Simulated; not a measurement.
# Simulated STM of W(110)-(rectangular two-atom cell)-S, longbridge site, part 2 of 3

Wanted: filled- and empty-state images of W(110)-(rectangular two-atom cell)-S, longbridge site.

Plane-wave DFT, PBE, built-in PAW (the session's first sound run).

So far, work function, upper face (eV): step 2 (relaxation) 4.72.

## 3. Band densities for the images

This step: plane-wave DFT, PBE, built-in PAW; Tersoff-Hamann images.

In the Tersoff-Hamann model the current follows the density of the states between the Fermi level and the bias, at the tip's place. That density is a faint tail, so the mesh is dense, empty bands are added and converged tightly, and narrow windows give the spectrum.

The input, input.yaml:

```yaml
crystal:
  lattice:
    - [4.4689148571, 0.0, 0.0]
    - [0.0, 3.16, 0.0]
    - [0.0, 0.0, 25.9209511456]
  atoms:
    - { symbol: W, position: [0.0, 0.0, 0.3279200656] }
    - { symbol: W, position: [0.5, 0.5, 0.3279200656] }
    - { symbol: W, position: [0.0, 0.5, 0.4141228217] }
    - { symbol: W, position: [0.5, 0.0, 0.4141228217] }
    - { symbol: W, position: [0.0, 0.0, 0.4995513161] }
    - { symbol: W, position: [0.5, 0.5, 0.5034277569] }
    - { symbol: W, position: [0.0, 0.5, 0.586174197] }
    - { symbol: W, position: [0.5, 0.0, 0.5899814448] }
    - { symbol: S, position: [0.0, 0.0, 0.6551680857] }
kpoints:
  mp_grid: { grid: [14, 20, 1] }
hamiltonian:
  xc: pbe
scf:
  occupations: { method: fermi_dirac, width: 0.05 }
  convergence: { dr2_threshold: 1.0e-09 }
  n_extra_bands: 20
efield:
  axis: 3
  dipole_correction: true
  ramp_position: 0.97
  ramp_width: 0.06
output:
  band_densities:
    - { e_range: [-0.3, 0] }
    - { e_range: [-1.0, 0] }
    - { e_range: [-2.0, 0] }
    - { e_range: [0, 0.3] }
    - { e_range: [0, 1.0] }
    - { e_range: [0, 2.0] }
    - { e_range: [-2.0, -1.8] }
    - { e_range: [-1.8, -1.6] }
    - { e_range: [-1.6, -1.4] }
    - { e_range: [-1.4, -1.2] }
    - { e_range: [-1.2, -1.0] }
    - { e_range: [-1.0, -0.8] }
    - { e_range: [-0.8, -0.6] }
    - { e_range: [-0.6, -0.4] }
    - { e_range: [-0.4, -0.2] }
    - { e_range: [-0.2, 0.0] }
    - { e_range: [0.0, 0.2] }
    - { e_range: [0.2, 0.4] }
    - { e_range: [0.4, 0.6] }
    - { e_range: [0.6, 0.8] }
    - { e_range: [0.8, 1.0] }
    - { e_range: [1.0, 1.2] }
    - { e_range: [1.2, 1.4] }
    - { e_range: [1.4, 1.6] }
    - { e_range: [1.6, 1.8] }
    - { e_range: [1.8, 2.0] }
  band_residual_tolerance: 0.0001
  dos: { projected: true, e_range: [-5, 4] }
  write_potential: true
  write_density: true
  volumetric_format: npy
```

Run with:

```console
dft run input.yaml --threads 2 --pin off --max-ram 3072MiB --backend cpu --events-out ev --progress --plain --runs-dir out
```

Numbers of over 12 decimals in the logs are rounded to 6 here.

Output:

```text
[...]
Crystal: 9 atoms, lattice volume = 366.050 Å³
Basis set: ecut = 420 eV, 7163 PW (Γ)
Bands: 79, of which v1, the nominal top of the filled ones, is band 59 counted from 1 (58 counted from 0)
Symmetry: 4 space group operations
[...]
k-points: 88 of 280
[...]
SCF iter   1: F=—  HF=-83977.745674 eV  |F-HF|=—  |Δ(HF+E_count)|=         —  Δρ=6.82e-3  dr2=1.29e0  ethr=1.77e-3  p=0.025 e·Å  D=1.25e-2 V/Å  ΔV_dip=-0.32 eV  dr2_dipole=3.27e-1  V_vac-E_F(+/−)=4.68/5.01 eV  ⟨swp⟩=8.6  Hψ=33190  notcnv=0  defer=268
[...]
SCF iter  11: F=-83977.690432 eV  HF=-83977.690432 eV  |F-HF|=7.28e-11  |Δ(HF+E_count)|=   1.64e-9  Δρ=1.86e-7  dr2=2.28e-10  ethr=1.00e-12  p=0.019 e·Å  D=9.53e-3 V/Å  ΔV_dip=-0.25 eV  dr2_dipole=1.00e-11  V_vac-E_F(+/−)=4.69/4.93 eV  ⟨swp⟩=17.8  Hψ=28273  notcnv=0
SCF 1 converged in 11 iterations: F = -83977.690432 eV  dr2 = 2.28e-10
[...]
NSCF: frozen V_eff on 5 k-points
efield: sawtooth ramp at fractional position 0.9700 (kept from the solve that this one continues, or follows in the run), width 0.0600; the density the first Hamiltonian is built on has a dipole p = 0.019 e·Å; the dipole correction subtracts the counter field D = 9.53e-3 V/Å, which shifts the + side's vacuum level by -0.25 eV against the − side's; the planar-averaged density in the ramp window peaks in size at 7.8e-7 e/Å³
[...]
SCF converged after 11 iterations
Free energy (F): -83977.690432 eV
[...]
Internal energy: -83977.650193 eV  (E = F + TS)
E sigma→0 (E₀):  -83977.670313 eV
Entropy (-TS):   -0.040240 eV (-4.471 meV/atom)
Fermi energy:    5.402731 eV
Dipole field:    D = 0.009537 V/Å  (p = 0.019293 e·Å, saw-weighted, corrected)
Work function:   Φ+ = 4.6864 eV   Φ− = 4.9336 eV
[...]
--- Band table (eV; the first three rows and the last of 88) ---
  k-point 0: bands = [... 55 lower, 4.4893, 4.8650, 5.3335, 5.5368, 6.2190, 6.3268, 6.5626, 6.6603, ... 16 higher]
  k-point 1: bands = [... 55 lower, 4.3463, 4.8685, 5.3698, 5.5800, 6.1678, 6.3914, 6.5266, 6.6838, ... 16 higher]
  k-point 2: bands = [... 55 lower, 4.1924, 4.9012, 5.2925, 5.6494, 6.1051, 6.4131, 6.5429, 6.8390, ... 16 higher]
  k-point 87: bands = [... 55 lower, 4.4002, 5.5929, 6.2007, 6.2326, 6.8277, 7.1871, 7.2107, 7.2264, ... 16 higher]
--- Band densities, each state counted as filled ---
  window                                       electrons  max residual (eV)  cut levels
  e_range: [-0.3, 0]                            1.321429             5.3e-6           0
  e_range: [-1, 0]                              4.721429             5.3e-6           0
  e_range: [-2, 0]                             13.714286             5.3e-6           0
  e_range: [0, 0.3]                             1.935714             4.3e-5           0
  e_range: [0, 1]                               6.900000             4.8e-5           0
  e_range: [0, 2]                              15.992857             4.8e-5           0
  e_range: [-2, -1.8]                           2.242857             3.1e-6           0
  e_range: [-1.8, -1.6]                         2.128571             2.9e-6           0
  e_range: [-1.6, -1.4]                         1.821429             3.3e-6           0
  e_range: [-1.4, -1.2]                         1.428571             3.3e-6           0
  e_range: [-1.2, -1]                           1.371429             3.4e-6           0
  e_range: [-1, -0.8]                           1.007143             3.4e-6           0
  e_range: [-0.8, -0.6]                         0.914286             3.4e-6           0
  e_range: [-0.6, -0.4]                         1.085714             3.3e-6           0
  e_range: [-0.4, -0.2]                         0.835714             3.2e-6           0
  e_range: [-0.2, 0]                            0.878571             5.3e-6           0
  e_range: [0, 0.2]                             1.150000             4.3e-5           0
  e_range: [0.2, 0.4]                           1.371429             4.3e-5           0
  e_range: [0.4, 0.6]                           1.185714             4.2e-5           0
  e_range: [0.6, 0.8]                           1.764286             4.8e-5           0
  e_range: [0.8, 1]                             1.428571             4.8e-5           0
  e_range: [1, 1.2]                             1.735714             4.7e-5           0
  e_range: [1.2, 1.4]                           1.792857             3.7e-5           0
  e_range: [1.4, 1.6]                           1.750000             3.5e-5           0
  e_range: [1.6, 1.8]                           2.014286             3.4e-5           0
  e_range: [1.8, 2]                             1.800000             3.5e-5           0
```

It took 2.7 min on 2 threads of Intel Xeon Platinum 8488C (Sapphire Rapids), shared host; peak memory 2.5 GiB.

In the SCF lines HF is the Harris–Foulkes energy and dr2 the Hartree energy of the density residual, in eV; the loop may stop once dr2 is under the threshold and the program's other checks hold. Hψ counts applications of the Hamiltonian.

This step gave:

| Item | Value |
| --- | --- |
| energy at zero smearing | -83977.6703 eV |
| work function, upper face | 4.686 eV |
| work function, lower face | 4.934 eV |
| dipole along the normal | 0.01929 e·Å |
| decay constant at -0.3 V | 1.211 Å⁻¹ |
| decay constant at -1 V | 1.255 Å⁻¹ |
| decay constant at -2 V | 1.309 Å⁻¹ |
| decay constant at +0.3 V | 1.189 Å⁻¹ |
| decay constant at +1 V | 1.144 Å⁻¹ |
| decay constant at +2 V | 1.043 Å⁻¹ |
| step between the vacuum levels | -0.2472 eV |

Tip height over the top atom over a1 and a2. Constant current at the density 1.833e-06 e/Å^3, sample bias +1 V.

Ten even steps from '_' (4.42 Å) to '@' (4.57 Å):
```
@@@@@@@@%%%%##**++==----::::......::::----==++**##%%%%@@@@@@
@@@@@@@@%%%%##**++==----::..........::----==++**##%%%%@@@@@@
@@@@@@@@%%####**++==----::..........::----==++**####%%@@@@@@
@@@@@@%%%%##****++==--::::..........::::--==++****##%%%%@@@@
@@@@%%%%%%##**++++==--::..............::--==++++**##%%%%%%@@
@@%%%%%%####**++==----::....______....::----==++**####%%%%%%
%%%%%%%%##****++==--::::....______....::::--==++****##%%%%%%
%%%%%%####**++++==--::....__________....::--==++++**####%%%%
%%%%######**++====--::....__________....::--====++**######%%
%%######****++==----::..______________..::----==++****######
########****++==----::..______________..::----==++****######
########****++==----::..______________..::----==++****######
########****++==----::..______________..::----==++****######
%%######****++==----::..______________..::----==++****######
%%%%######**++====--::....__________....::--====++**######%%
%%%%%%####**++++==--::....__________....::--==++++**####%%%%
%%%%%%%%##****++==--::::....______....::::--==++****##%%%%%%
@@%%%%%%####**++==----::....______....::----==++**####%%%%%%
@@@@%%%%%%##**++++==--::..............::--==++++**##%%%%%%@@
@@@@@@%%%%##****++==--::::..........::::--==++****##%%%%@@@@
@@@@@@@@%%####**++==----::..........::----==++**####%%@@@@@@
@@@@@@@@%%%%##**++==----::..........::----==++**##%%%%@@@@@@
@@@@@@@@%%%%##**++==----::::......::::----==++**##%%%%@@@@@@
@@@@@@@@%%%%##**++==----::::......::::----==++**##%%%%@@@@@@
```
Columns: a1 from 0 to 0.967; rows upwards: a2 from 0 to 0.958.

Tip height over the top atom over a1 and a2. Constant current at the density 1.740e-04 e/Å^3, sample bias +2 V.

Ten even steps from '_' (2.73 Å) to '@' (3.17 Å):
```
@@@@@@@@%%%%##****++==--::::::..::::::--==++****##%%%%@@@@@@
@@@@@@@@%%%%##****++==--::::......::::--==++****##%%%%@@@@@@
@@@@@@@@%%%%##**++++==--::::......::::--==++++**##%%%%@@@@@@
@@@@@@@@%%%%##**++====--::::......::::--====++**##%%%%@@@@@@
@@@@@@%%%%####**++==----::..........::----==++**####%%%%@@@@
@@@@@@%%%%####**++==--::::..........::::--==++**####%%%%@@@@
@@@@%%%%%%##****++==--::....______....::--==++****##%%%%%%@@
@@%%%%%%####**++++==--::....______....::--==++++**####%%%%%%
%%%%%%%%####**++==----::..__________..::----==++**####%%%%%%
%%%%%%%%####**++==--::....__________....::--==++**####%%%%%%
%%%%%%%%##****++==--::....__________....::--==++****##%%%%%%
%%%%%%%%##****++==--::....__________....::--==++****##%%%%%%
%%%%%%%%##****++==--::....__________....::--==++****##%%%%%%
%%%%%%%%####**++==--::....__________....::--==++**####%%%%%%
%%%%%%%%####**++==----::..__________..::----==++**####%%%%%%
@@%%%%%%####**++++==--::....______....::--==++++**####%%%%%%
@@@@%%%%%%##****++==--::....______....::--==++****##%%%%%%@@
@@@@@@%%%%####**++==--::::..........::::--==++**####%%%%@@@@
@@@@@@%%%%####**++==----::..........::----==++**####%%%%@@@@
@@@@@@@@%%%%##**++====--::::......::::--====++**##%%%%@@@@@@
@@@@@@@@%%%%##**++++==--::::......::::--==++++**##%%%%@@@@@@
@@@@@@@@%%%%##****++==--::::......::::--==++****##%%%%@@@@@@
@@@@@@@@%%%%##****++==--::::::..::::::--==++****##%%%%@@@@@@
@@@@@@@@%%%%####**++==--::::::..::::::--==++**####%%%%@@@@@@
```
Columns: a1 from 0 to 0.967; rows upwards: a2 from 0 to 0.958.

Tip height over the top atom over a1 and a2. Constant current at the density 1.768e-05 e/Å^3, sample bias -1 V.

Ten even steps from '0' (2.67 Å) to '9' (3.22 Å):
```
999998776543221112234567789999
999988776543221112234567788999
999988766543221112234566788999
999888765543211111234556788899
998887765433211111233456778889
888877665432211011223456677888
888777654432110001123445677788
887776654322100000122345667778
777766554321100000112345566777
777766544321100000112344566777
777665543321000000012334556677
777665543321000000012334556677
777665543321000000012334556677
777766544321100000112344566777
777766554321100000112345566777
887776654322100000122345667778
888777654432110001123445677788
888877665432211011223456677888
998887765433211111233456778889
999888765543211111234556788899
999988766543221112234566788999
999988776543221112234567788999
999998776543221112234567789999
999998776543221112234567789999
```
Columns: a1 from 0 to 0.967; rows upwards: a2 from 0 to 0.958.

Tip height over the top atom over a1 and a2. Constant current at the density 4.111e-07 e/Å^3, sample bias -1 V.

Values in Å, 12 rows by 16 columns, each cell a mean:
```
4.61 4.60 4.58 4.55 4.50 4.46 4.41 4.38 4.38 4.39 4.43 4.48 4.52 4.56 4.59 4.61
4.61 4.60 4.58 4.54 4.50 4.45 4.41 4.38 4.37 4.39 4.43 4.47 4.52 4.56 4.59 4.60
4.60 4.59 4.57 4.53 4.49 4.44 4.40 4.37 4.37 4.38 4.42 4.47 4.51 4.55 4.58 4.60
4.59 4.58 4.56 4.52 4.48 4.44 4.39 4.37 4.36 4.38 4.41 4.46 4.50 4.54 4.57 4.58
4.58 4.57 4.55 4.51 4.47 4.43 4.39 4.36 4.35 4.37 4.41 4.45 4.49 4.53 4.56 4.58
4.58 4.57 4.54 4.51 4.47 4.43 4.38 4.36 4.35 4.37 4.40 4.45 4.49 4.53 4.56 4.57
4.58 4.57 4.54 4.51 4.47 4.43 4.39 4.36 4.35 4.37 4.40 4.45 4.49 4.53 4.56 4.57
4.58 4.57 4.55 4.52 4.48 4.43 4.39 4.36 4.36 4.37 4.41 4.45 4.50 4.53 4.56 4.58
4.59 4.58 4.56 4.53 4.49 4.44 4.40 4.37 4.36 4.38 4.42 4.46 4.51 4.54 4.57 4.59
4.60 4.59 4.57 4.54 4.49 4.45 4.41 4.38 4.37 4.39 4.42 4.47 4.51 4.55 4.58 4.60
4.61 4.60 4.58 4.54 4.50 4.45 4.41 4.38 4.37 4.39 4.43 4.48 4.52 4.56 4.59 4.61
4.61 4.60 4.58 4.55 4.50 4.46 4.41 4.38 4.38 4.40 4.43 4.48 4.53 4.56 4.59 4.61
```
Columns: a1 from 0 to 0.967; rows upwards: a2 from 0 to 0.958.

Density over a1 and a2. Constant height 4.5 Å over the top atom, sample bias +0.3 V.

Values in units of 1e-7 e/Å³, 12 rows by 16 columns, each cell a mean:
```
4.4 4.3 4.0 3.7 3.3 2.9 2.6 2.4 2.4 2.5 2.7 3.1 3.4 3.8 4.1 4.3
4.4 4.2 4.0 3.6 3.2 2.9 2.6 2.4 2.4 2.5 2.7 3.0 3.4 3.8 4.1 4.3
4.3 4.2 3.9 3.6 3.2 2.8 2.6 2.4 2.3 2.5 2.7 3.0 3.4 3.7 4.1 4.3
4.2 4.1 3.9 3.5 3.2 2.8 2.5 2.4 2.3 2.4 2.7 3.0 3.3 3.7 4.0 4.2
4.2 4.1 3.8 3.5 3.1 2.8 2.5 2.3 2.3 2.4 2.6 2.9 3.3 3.6 3.9 4.1
4.1 4.0 3.8 3.5 3.1 2.8 2.5 2.3 2.3 2.4 2.6 2.9 3.3 3.6 3.9 4.1
4.2 4.0 3.8 3.5 3.1 2.8 2.5 2.3 2.3 2.4 2.6 2.9 3.3 3.6 3.9 4.1
4.2 4.1 3.8 3.5 3.1 2.8 2.5 2.4 2.3 2.4 2.6 2.9 3.3 3.7 4.0 4.2
4.3 4.1 3.9 3.6 3.2 2.8 2.5 2.4 2.3 2.4 2.7 3.0 3.4 3.7 4.0 4.2
4.3 4.2 4.0 3.6 3.2 2.9 2.6 2.4 2.4 2.5 2.7 3.0 3.4 3.8 4.1 4.3
4.4 4.3 4.0 3.6 3.3 2.9 2.6 2.4 2.4 2.5 2.7 3.1 3.4 3.8 4.1 4.3
4.4 4.3 4.0 3.7 3.3 2.9 2.6 2.4 2.4 2.5 2.7 3.1 3.5 3.8 4.2 4.4
```
Columns: a1 from 0 to 0.967; rows upwards: a2 from 0 to 0.958.

The local density of states 4 A over the top atom by energy, zero at the Fermi level; values in e/(Å³ eV):

```csv
energy (eV),mean over the cell,over S (atom 9),over W (atom 7)
-1.90,2.3e-6,3.8e-6,2.8e-6
-1.70,3.3e-6,5.0e-6,4.2e-6
-1.50,1.7e-6,2.6e-6,2.3e-6
-1.30,7.4e-7,1.1e-6,9.5e-7
-1.10,7.7e-7,1.0e-6,7.2e-7
-0.90,7.7e-7,1.2e-6,9.0e-7
-0.70,1.5e-6,2.6e-6,2.1e-6
-0.50,1.8e-6,2.5e-6,2.1e-6
-0.30,1.6e-6,2.6e-6,2.3e-6
-0.10,1.5e-6,1.6e-6,1.5e-6
0.10,3.2e-6,4.9e-6,4.5e-6
0.30,5.3e-6,7.5e-6,6.7e-6
0.50,6.1e-6,7.1e-6,6.4e-6
0.70,7.4e-6,9.1e-6,7.6e-6
0.90,6.9e-6,7.5e-6,6.6e-6
1.10,1.0e-5,1.2e-5,1.2e-5
1.30,5.5e-6,7.5e-6,7.1e-6
1.50,1.1e-5,1.4e-5,1.3e-5
1.70,1.8e-5,2.4e-5,2.4e-5
1.90,3.5e-5,4.2e-5,4.2e-5
```

States from 0 to 2 eV. Planar mean of the window's density against height over the top atom:

```csv
height over the top atom (Å),planar mean of the window's density (e/Å³)
1.50,0.00386
1.75,0.00229
2.00,0.00137
2.25,8.2e-4
2.50,4.9e-4
2.75,2.9e-4
3.00,1.7e-4
3.25,1.0e-4
3.50,6.1e-5
3.75,3.6e-5
4.00,2.2e-5
4.25,1.3e-5
4.50,7.6e-6
4.75,4.5e-6
5.00,2.7e-6
5.25,1.6e-6
5.50,9.7e-7
5.75,5.8e-7
6.00,3.5e-7
6.25,2.1e-7
6.50,1.3e-7
6.75,7.6e-8
7.00,4.6e-8
```

Projected DOS per atom over height of the atomic layer and energy from the Fermi level. Layers: W2 W2 W2 W2 S from below.

Ten even steps from '_' (0.10 states/eV) to '@' (1.89 states/eV), each cell a mean:
```
--::::::__
++++==--__
##@@@@##::
%%####%%::
****++%%::
++**==**..
++==++**__
++====++__
==::----__
==::::::__
==......__
++....::__
**::::==__
@@==--==..
##++****::
++******++
******++::
++@@%%==..
::==**==++
::--------
==++--::==
--**==--**
```
Columns: height of the atomic layer (Å) from 8.5 to 17.0 (not evenly spaced); rows upwards: energy from the Fermi level (eV) from -4.97 to 3.92.

Band density in the ca plane at fractional y = 0.000, with atoms of W and S within 0.2 Å of it.

Ten steps, logarithmic in the rise over the least value, from '0' (0.00 × 1e-2 Å⁻³) to '9' (4.50 × 1e-2 Å⁻³), each cell a mean:
```
89997432356777775334433434532100000000000000
88975443445567753245532355431000000000000000
87755555544456643346653344321000000000000000
77655567654445543457864433210000000000000000
66655677765444434678876543210000000000000000
66556787776433335787788643110000000000000000
66655677775433335787877643210000000000000000
77655567754444434568865543210000000000000000
77655556544445543356754343221000000000000000
88865444444557643345543344421000000000000000
89986433355667764334432445432000000000000000
88997522356777786334433413432100000000000000
```
Columns run along c (16.0 Å, from fractional 0.31 to 0.93 of the cell), rows up along a (4.5 Å). Atoms in or near the plane, at fractional coordinates: W at (0.33, 0.00), W at (0.41, 0.50), W at (0.50, 0.00), W at (0.59, 0.50), S at (0.66, 0.00).

Band density in the ca plane at fractional y = 0.000, with atoms of W and S within 0.2 Å of it.

Ten steps, logarithmic in the rise over the least value, from '0' (0.00 Å⁻³) to '9' (0.14 Å⁻³), each cell a mean:
```
89986422345667775334324545642100000000000000
88975433344457643345433566542100000000000000
87755445443456542346643455421000000000000000
87655556643345433357854443211000000000000000
77666667765444334678877643210000000000000000
77666777886433335898899743110000000000000000
77666777776433335788888643210000000000000000
77665567654344433457865543210000000000000000
87655555543345532347753444321000000000000000
88765444444457642345543455432100000000000000
89986432345567754334433556542100000000000000
88986422345777776333324524643100000000000000
```
Columns run along c (16.0 Å, from fractional 0.31 to 0.93 of the cell), rows up along a (4.5 Å). Atoms in or near the plane, at fractional coordinates: W at (0.33, 0.00), W at (0.41, 0.50), W at (0.50, 0.00), W at (0.59, 0.50), S at (0.66, 0.00).

[end of part 2 of 3]

[Logs are printed without paths, hosts, clocks, repeated set-up lines and the standing remarks that a program may print on its own settings, such as how far it seeks lower states.]

[Hosts, paths, dates, database ids (printed as entryN), source tags and the programs' standing remarks are cut or masked in the printed files.]
